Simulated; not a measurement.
**Ta(100) / 1 × (1 Mo(100), 1 Ta(100)) / Ta(100): do interface resistances add?**

Aim: resistance against the number of bilayers, first Ta(100) / 1 × (1 Mo(100), 1 Ta(100)) / Ta(100).

Calculated with an electronic-structure code; plane-wave DFT, PBE, PAW files; ballistic transport by layer matching (Landauer), zero bias; PAW set soft_1.

Report form: the programs' logs are mostly left out.

### Step 1. Starting point

The cell holds 12 atoms: 11 Ta and 1 Mo. Cell: a = 3.303 Å, b = 3.303 Å, c = 19.593 Å, α = 90.0°, β = 90.0°, γ = 90.0°. It derives from Ta and Mo. Regions: lead, 11 atoms (11 Ta); films, 1 atom (1 Mo). The structure is stacked along c, and the current runs across the ab planes.

Coordinates:

```cif
data_structure
_symmetry_space_group_name_H-M 'P 1'
_symmetry_Int_Tables_number 1
_cell_length_a 3.3026
_cell_length_b 3.3026
_cell_length_c 19.5928
_cell_angle_alpha 90.000
_cell_angle_beta 90.000
_cell_angle_gamma 90.000
_cell_volume 213.70
loop_
_atom_site_label
_atom_site_type_symbol
_atom_site_fract_x
_atom_site_fract_y
_atom_site_fract_z
_atom_site_occupancy
Ta1 Ta 0.00000 0.00000 0.04214 1
Ta2 Ta 0.50000 0.50000 0.12642 1
Ta3 Ta 0.00000 0.00000 0.21070 1
Ta4 Ta 0.50000 0.50000 0.29498 1
Ta5 Ta 0.00000 0.00000 0.37926 1
Mo6 Mo 0.50000 0.50000 0.45786 1
Ta7 Ta 0.00000 0.00000 0.53646 1
Ta8 Ta 0.50000 0.50000 0.62074 1
Ta9 Ta 0.00000 0.00000 0.70502 1
Ta10 Ta 0.50000 0.50000 0.78930 1
Ta11 Ta 0.00000 0.00000 0.87358 1
Ta12 Ta 0.50000 0.50000 0.95786 1
```

### Step 2. With 1 film

The film is laid into the lead at the lead's in-plane lattice, and the cell closes on the lead's own image. The mesh across the current, 22×22, is finer than the density's, because channels open and close sharply across the zone. Energies from -1 to 1 eV in steps of 0.036 eV cover the slope of the Fermi function at 300 K, so the program can form a conductance.

File input.yaml:

```yaml
crystal:
  lattice:
    - [3.30256, 0.0, 0.0]
    - [0.0, 3.30256, 0.0]
    - [0.0, 0.0, 19.592838411]
  atoms:
    - { symbol: Ta, position: [0.0, 0.0, 0.0421398872] }
    - { symbol: Ta, position: [0.5, 0.5, 0.1264196615] }
    - { symbol: Ta, position: [0.0, 0.0, 0.2106994359] }
    - { symbol: Ta, position: [0.5, 0.5, 0.2949792102] }
    - { symbol: Ta, position: [0.0, 0.0, 0.3792589845] }
    - { symbol: Mo, position: [0.5, 0.5, 0.4578601128] }
    - { symbol: Ta, position: [0.0, 0.0, 0.5364612411] }
    - { symbol: Ta, position: [0.5, 0.5, 0.6207410155] }
    - { symbol: Ta, position: [0.0, 0.0, 0.7050207898] }
    - { symbol: Ta, position: [0.5, 0.5, 0.7893005641] }
    - { symbol: Ta, position: [0.0, 0.0, 0.8735803385] }
    - { symbol: Ta, position: [0.5, 0.5, 0.9578601128] }
kpoints:
  mp_grid: { grid: [11, 11, 2] }
hamiltonian:
  xc: pbe
  pseudopotentials: { kind: paw, paw: { folder: soft_1 } }
scf:
  occupations: { method: fermi_dirac, width: 0.1 }
output:
  transmission: { leads: [[0, 1]], kmesh: [22, 22], e_range: [-1.0, 1.0], de: 0.036 }
  write_potential: true
  write_density: true
  volumetric_format: npy
  elf: true
```

The run is started by

```bash
dft run input.yaml --threads 4 --pin off --max-ram 8192MiB --backend cpu --events-out ev --progress --plain --runs-dir out
```

Wall time 1.7 min (4 threads of Intel Xeon 6975P-C (Granite Rapids), shared host); peak memory 1.2 GiB; 6.3 min of CPU time.

Numbers from this step:

* free energy: -114222.1883 eV
* energy at zero smearing: -114221.9543 eV
* Fermi energy: 18.67 eV
* cell area: 10.91 Å²
* step of the lead's potential: 5.8 meV
* ballistic conductance of the lead: 1.80e15 S/m²
* estimated errors of the lead's conductance: 0, 3.9, 1.6 % (band edges, k-mesh, distance from neutral)
* lead conductance per cell: 2.535 G₀
* conductance of the junction: 1.41e15 S/m²
* junction conductance per cell: 1.985 G₀
* estimated errors of the junction's conductance: 0.2, 0, 4.3, 1.4, 1.3 % (energy step, band edges, k-mesh, leads' steps, distance from neutral)
* area resistance that the stack adds (contact term taken off, spin by spin): 0.1540 fΩ m²

Per spin. Table of transmission, zone mean by energy, zero at the Fermi level:

```
energy (eV)  transmission, zone mean
     -1.000                     1.60
     -0.928                     1.59
     -0.856                     1.60
     -0.784                     1.73
     -0.712                     1.71
     -0.676                     1.71
     -0.604                     1.81
     -0.532                     1.83
     -0.460                     1.91
     -0.388                     2.11
     -0.316                     2.27
     -0.280                     2.31
     -0.244                     2.29
     -0.172                     2.21
     -0.100                     2.11
     -0.028                     2.02
      0.008                     1.97
      0.080                     1.88
      0.152                     1.71
      0.224                     1.66
      0.296                     1.59
      0.368                     1.46
      0.440                     1.38
      0.512                     1.27
      0.584                     1.20
      0.656                     1.09
      0.692                     1.01
      0.764                    0.955
      0.836                    0.929
      0.908                    0.850
      0.980                    0.829
```

Per spin. Open channels, zone mean, lead against energy, zero at the Fermi level:

energy (eV), open channels, zone mean, lead and a bar from the least value:
```
   -1.000       2.20 ##################
   -0.892       2.07 ################
   -0.820       2.16 #################
   -0.712       2.21 ##################
   -0.640       2.30 ###################
   -0.532       2.44 #####################
   -0.424       2.60 ########################
   -0.352       3.04 ##############################
   -0.244       3.04 ##############################
   -0.136       2.78 ##########################
   -0.064       2.68 #########################
    0.008       2.53 #######################
    0.044       2.41 #####################
    0.116       2.30 ###################
    0.224       2.14 #################
    0.332       1.93 ##############
    0.404       1.80 ############
    0.512       1.62 ##########
    0.620       1.37 ######
    0.692       1.14 ###
    0.800       1.00 #
    0.872       1.01 #
    0.980       0.95
```

Transmission over k1 and k2. At 0.0080 eV from the Fermi level.

Values, 12 rows by 16 columns, each cell a mean:
```
1.98 1.98 1.71 0.94 1.61 2.89 3.50 3.62 3.74 3.64 3.37 2.55 1.37 1.06 1.85 1.98
1.63 1.43 0.78 0.25 0.82 2.09 3.03 4.08 4.11 4.05 2.54 1.78 0.62 0.31 0.99 1.51
1.80 1.16 0.42 0.88 1.00 1.16 2.01 2.64 2.60 2.66 1.63 1.07 1.00 0.74 0.47 1.46
2.44 2.70 2.28 1.04 1.25 1.65 1.70 1.50 1.46 1.52 1.76 1.53 1.18 1.26 2.48 2.75
3.66 3.52 3.52 2.64 2.04 1.59 0.70 0.28 0.22 0.33 0.91 1.81 2.07 3.00 3.52 3.60
3.60 3.73 4.11 3.45 2.18 1.36 0.29 0.22 0.58 0.14 0.52 1.69 2.27 3.93 4.03 3.66
3.62 3.64 4.03 3.47 2.25 1.39 0.42 0.12 0.17 0.10 0.66 1.72 2.33 3.93 3.91 3.63
3.17 3.17 2.83 1.34 1.52 1.79 1.27 0.89 0.82 0.94 1.43 1.78 1.47 1.61 2.98 3.29
2.03 1.82 1.15 1.00 1.05 1.37 1.89 2.08 2.04 2.12 1.73 1.24 1.03 1.01 1.29 1.97
1.46 1.02 0.37 0.50 0.93 1.34 2.46 3.64 3.62 3.63 1.87 1.21 0.88 0.35 0.48 1.21
1.98 1.88 1.36 0.45 1.06 2.78 3.35 3.82 3.98 3.82 3.12 2.41 0.68 0.70 1.55 1.93
1.96 1.98 1.88 1.36 1.98 2.60 3.68 3.61 3.60 3.62 3.59 2.25 1.97 1.27 1.98 1.97
```
Columns: k1 (b1) from -0.5 to 0.455; rows upwards: k2 (b2) from -0.5 to 0.455.

Open channels over k1 and k2. At 0.0080 eV from the Fermi level.

Ten even steps from '_' (0.00) to '@' (5.00):
```
==============**%%%%%%%%%%%%%%**============
========::__==**%%%%%%@@%%%%%%**==__::======
======::::__::****@@@@@@@@@@****::__::::====
====::::__::::::==@@@@@@@@@@==::::::__::::==
====____::::::====**********====::::::____==
======::::::::====**********====::::::::====
==******::======**************======::******
%%%%%%**======******************======**%%%%
%%%%%%@@@@********::::::::::********@@@@%%%%
%%%%%%@@@@********::::::::::********@@@@%%%%
%%%%@@@@@@********::::::::::********@@@@@@%%
%%%%%%@@@@********::::::::::********@@@@%%%%
%%%%%%@@@@********::::::::::********@@@@%%%%
%%%%%%**======******************======**%%%%
==******::======**************======::******
======::::::::====**********====::::::::====
====____::::::====**********====::::::____==
====::::__::::::==@@@@@@@@@@==::::::__::::==
======::::__::****@@@@@@@@@@****::__::::====
========::__==**%%%%%%@@%%%%%%**==__::======
==============**%%%%%%%%%%%%%%**============
================%%%%%%%%%%%%%%==============
```
Columns: k1 (b1) from -0.5 to 0.455; rows upwards: k2 (b2) from -0.5 to 0.455.

Valence density in the ca plane at fractional y = 0.500, with atoms of Ta and Mo within 0.2 Å of it. It is the smooth field of the valence electrons, not physical close to the nuclei.

Values in e/Å³, 5 rows by 16 columns, each cell a mean:
```
0.2 0.3 0.4 0.2 0.2 0.4 0.3 0.2 0.3 0.3 0.2 0.3 0.3 0.2 0.3 0.4
0.3 0.9 2.9 0.4 0.4 2.8 1.0 0.3 2.6 1.8 0.3 1.8 2.2 0.3 0.9 2.9
0.3 1.6 4.3 0.7 0.5 4.1 1.8 0.3 4.8 3.2 0.3 2.9 3.3 0.3 1.6 4.2
0.3 0.6 1.8 0.3 0.3 1.7 0.7 0.3 1.5 1.0 0.3 1.1 1.3 0.3 0.6 1.8
0.2 0.2 0.3 0.2 0.2 0.3 0.2 0.2 0.3 0.2 0.2 0.3 0.3 0.2 0.2 0.3
```
Columns run along c (16.0 Å, from fractional 0.01 to 0.83 of the cell), rows up along a (3.3 Å). Atoms in or near the plane, at fractional coordinates: Ta at (0.13, 0.50), Ta at (0.29, 0.50), Mo at (0.46, 0.50), Ta at (0.62, 0.50), Ta at (0.79, 0.50).

ELF in the ca plane at fractional y = 0.500, with atoms of Ta and Mo within 0.2 Å of it. It is the smooth field of the valence electrons, not physical close to the nuclei.

Values, 5 rows by 16 columns, each cell a mean:
```
0.47 0.40 0.26 0.44 0.45 0.27 0.40 0.44 0.28 0.32 0.46 0.34 0.31 0.47 0.40 0.26
0.39 0.37 0.61 0.35 0.35 0.60 0.39 0.37 0.52 0.43 0.38 0.47 0.52 0.39 0.38 0.61
0.29 0.43 0.48 0.34 0.33 0.49 0.45 0.28 0.58 0.50 0.27 0.51 0.51 0.30 0.43 0.48
0.43 0.35 0.49 0.36 0.38 0.48 0.35 0.41 0.40 0.36 0.43 0.39 0.42 0.43 0.35 0.49
0.45 0.46 0.33 0.47 0.47 0.34 0.46 0.42 0.34 0.38 0.44 0.41 0.38 0.45 0.45 0.33
```
Columns run along c (16.0 Å, from fractional 0.01 to 0.83 of the cell), rows up along a (3.3 Å). Atoms in or near the plane, at fractional coordinates: Ta at (0.13, 0.50), Ta at (0.29, 0.50), Mo at (0.46, 0.50), Ta at (0.62, 0.50), Ta at (0.79, 0.50).

Electrostatic potential energy in the ca plane at fractional y = 0.500, with atoms of Ta and Mo within 0.2 Å of it. With pseudopotentials it is smooth inside the atoms' cores, unlike the true potential.

Values in eV, 5 rows by 16 columns, each cell a mean:
```
 20  18  14  19  19  14  18  20  15  17  20  16  15  20  18  14
 18   4 -22  13  14 -21   2  18 -20  -8  19  -9 -14  18   4 -22
 16  -5 -41   7  10 -39  -9  16 -37 -23  17 -23 -30  16  -6 -41
 19  10  -9  15  16  -9   8  19  -7   1  19   1  -3  19  10  -9
 20  20  18  20  20  18  19  20  19  19  20  19  18  20  20  18
```
Columns run along c (16.0 Å, from fractional 0.01 to 0.83 of the cell; values clipped at the 3rd and 97th percentile), rows up along a (3.3 Å). Atoms in or near the plane, at fractional coordinates: Ta at (0.13, 0.50), Ta at (0.29, 0.50), Mo at (0.46, 0.50), Ta at (0.62, 0.50), Ta at (0.79, 0.50).

The lead's potential steps by 5.8 meV from period to period, small in itself. The program estimates the junction's conductance to 4.3 % from the k-mesh, 1.3 % from the leads' distance from neutral and 1.4 % from their steps.

By hand: 1/G − 1/G_lead = 1/1.41 − 1/1.801 = 0.154 fΩ m² with G in 10¹⁵ S/m².

### Step 3. With 2 films, bilayers 2

The stack now holds 2 films; the k-mesh follows the cell, and the energies span -0.27 to 0.27 eV.

System of this step: Ta(100) / 2 × (1 Mo(100), 1 Ta(100)) / Ta(100). The cell holds 14 atoms: 12 Ta and 2 Mo. Its edges and angles: a = 3.303 Å, b = 3.303 Å, c = 22.673 Å, α = 90.0°, β = 90.0°, γ = 90.0°. It derives from Ta and Mo. Regions: lead, 11 atoms (11 Ta); films, 3 atoms (2 Mo and 1 Ta). The structure is stacked along c, and the current runs across the ab planes.

File input.yaml:

```yaml
crystal:
  lattice:
    - [3.30256, 0.0, 0.0]
    - [0.0, 3.30256, 0.0]
    - [0.0, 0.0, 22.672876822]
  atoms:
    - { symbol: Ta, position: [0.0, 0.0, 0.0364153171] }
    - { symbol: Ta, position: [0.5, 0.5, 0.1092459514] }
    - { symbol: Ta, position: [0.0, 0.0, 0.1820765857] }
    - { symbol: Ta, position: [0.5, 0.5, 0.25490722] }
    - { symbol: Ta, position: [0.0, 0.0, 0.3277378543] }
    - { symbol: Mo, position: [0.5, 0.5, 0.3956612686] }
    - { symbol: Ta, position: [0.0, 0.0, 0.4635846829] }
    - { symbol: Mo, position: [0.5, 0.5, 0.5315080971] }
    - { symbol: Ta, position: [0.0, 0.0, 0.5994315114] }
    - { symbol: Ta, position: [0.5, 0.5, 0.6722621457] }
    - { symbol: Ta, position: [0.0, 0.0, 0.74509278] }
    - { symbol: Ta, position: [0.5, 0.5, 0.8179234143] }
    - { symbol: Ta, position: [0.0, 0.0, 0.8907540486] }
    - { symbol: Ta, position: [0.5, 0.5, 0.9635846829] }
kpoints:
  mp_grid: { grid: [11, 11, 2] }
hamiltonian:
  xc: pbe
  pseudopotentials: { kind: paw, paw: { folder: soft_1 } }
scf:
  occupations: { method: fermi_dirac, width: 0.1 }
output:
  transmission:
    leads: [[0, 1]]
    kmesh: [22, 22]
    e_range: [-0.27, 0.27]
    de: 0.036
  write_potential: true
  write_density: true
  volumetric_format: npy
```

Run time: 60 s. Hardware: 4 threads; peak memory 1.4 GiB; 3.6 min of CPU time.

This step gave:

* free energy: -129111.8158 eV
* energy at zero smearing: -129111.5595 eV
* Fermi energy: 18.77 eV
* step of the lead's potential: 7.1 meV
* ballistic conductance of the lead: 1.81e15 S/m²
* estimated errors of the lead's conductance: 0, 3.9, 1.2 % (band edges, k-mesh, distance from neutral)
* lead conductance per cell: 2.545 G₀
* conductance of the junction: 1.26e15 S/m²
* junction conductance per cell: 1.778 G₀
* estimated errors of the junction's conductance: 0.1, 0, 4.6, 1.5, 0.9 % (energy step, band edges, k-mesh, leads' steps, distance from neutral)
* area resistance that the stack adds (contact term taken off, spin by spin): 0.2387 fΩ m²

Per spin. Table of transmission, zone mean by energy, zero at the Fermi level:

```
energy (eV)  transmission, zone mean
     -0.270                     1.97
     -0.234                     1.94
     -0.198                     1.94
     -0.162                     1.92
     -0.126                     1.89
     -0.090                     1.86
     -0.054                     1.83
     -0.018                     1.80
      0.018                     1.77
      0.054                     1.71
      0.090                     1.66
      0.126                     1.59
      0.162                     1.52
      0.198                     1.50
      0.234                     1.48
      0.270                     1.44
```

The conductance of the junction is 1.3e15 S/m², 10 % under the 1.4e15 S/m² of the last finished run.

### Step 4. With 4 films, k-mesh 11×11×1, bilayers 4

The stack now holds 4 films; the k-mesh follows the cell, and the energies span -0.27 to 0.27 eV.

System of this step: Ta(100) / 4 × (1 Mo(100), 1 Ta(100)) / Ta(100). The cell holds 18 atoms: 14 Ta and 4 Mo. Its edges and angles: a = 3.303 Å, b = 3.303 Å, c = 28.833 Å, α = 90.0°, β = 90.0°, γ = 90.0°. It derives from Ta and Mo. Regions: lead, 11 atoms (11 Ta); films, 7 atoms (4 Mo and 3 Ta). The structure is stacked along c, and the current runs across the ab planes.

input.yaml, the sections that differ from step 3:

```yaml
crystal:
  lattice:
    - [3.30256, 0.0, 0.0]
    - [0.0, 3.30256, 0.0]
    - [0.0, 0.0, 28.832953644]
  atoms:
    - { symbol: Ta, position: [0.0, 0.0, 0.0286352904] }
    - { symbol: Ta, position: [0.5, 0.5, 0.0859058711] }
    - { symbol: Ta, position: [0.0, 0.0, 0.1431764519] }
    - { symbol: Ta, position: [0.5, 0.5, 0.2004470326] }
    - { symbol: Ta, position: [0.0, 0.0, 0.2577176134] }
    - { symbol: Mo, position: [0.5, 0.5, 0.3111293874] }
    - { symbol: Ta, position: [0.0, 0.0, 0.3645411615] }
    - { symbol: Mo, position: [0.5, 0.5, 0.4179529356] }
    - { symbol: Ta, position: [0.0, 0.0, 0.4713647096] }
    - { symbol: Mo, position: [0.5, 0.5, 0.5247764837] }
    - { symbol: Ta, position: [0.0, 0.0, 0.5781882577] }
    - { symbol: Mo, position: [0.5, 0.5, 0.6316000318] }
    - { symbol: Ta, position: [0.0, 0.0, 0.6850118059] }
    - { symbol: Ta, position: [0.5, 0.5, 0.7422823866] }
    - { symbol: Ta, position: [0.0, 0.0, 0.7995529674] }
    - { symbol: Ta, position: [0.5, 0.5, 0.8568235481] }
    - { symbol: Ta, position: [0.0, 0.0, 0.9140941289] }
    - { symbol: Ta, position: [0.5, 0.5, 0.9713647096] }
kpoints:
  mp_grid: { grid: [11, 11, 1] }
# hamiltonian, scf, output: as in step 3
```

Wall time 68 s (4 threads); peak memory 1.6 GiB; 4.1 min of CPU time.

This step gave:

```
free energy                                                                : -158891.0099 eV
energy at zero smearing                                                    : -158890.6938 eV
Fermi energy                                                               : 18.94 eV
step of the lead's potential                                               : 6.1 meV
ballistic conductance of the lead                                          : 1.80e15 S/m²
estimated errors of the lead's conductance                                 : 0, 3.9, 1.4 % (band edges, k-mesh, distance from neutral)
lead conductance per cell                                                  : 2.540 G₀
conductance of the junction                                                : 1.17e15 S/m²
junction conductance per cell                                              : 1.646 G₀
estimated errors of the junction's conductance                             : 0.2, 0, 5, 1.7, 1.5 % (energy step, band edges, k-mesh, leads' steps, distance from neutral)
area resistance that the stack adds (contact term taken off, spin by spin) : 0.3011 fΩ m²
```

Per spin. Transmission, zone mean against energy, zero at the Fermi level:

```
energy (eV)  transmission, zone mean
     -0.270                     1.90
     -0.234                     1.91
     -0.198                     1.89
     -0.162                     1.87
     -0.126                     1.82
     -0.090                     1.76
     -0.054                     1.71
     -0.018                     1.67
      0.018                     1.63
      0.054                     1.57
      0.090                     1.52
      0.126                     1.46
      0.162                     1.41
      0.198                     1.39
      0.234                     1.37
      0.270                     1.35
```

The conductance of the junction is 1.2e15 S/m², 7.4 % under the 1.3e15 S/m² of the last finished run, no more than the error estimates, leads' steps apart, of 4.6 and 5 % together.

(Continued in part 2 of 2.)

[Logs are printed without paths, hosts, clocks, repeated set-up lines and the standing remarks that a program may print on its own settings, such as how far it seeks lower states.]

[Hosts, paths, dates, database ids (printed as entryN), source tags and the programs' standing remarks are cut or masked in the printed files.]
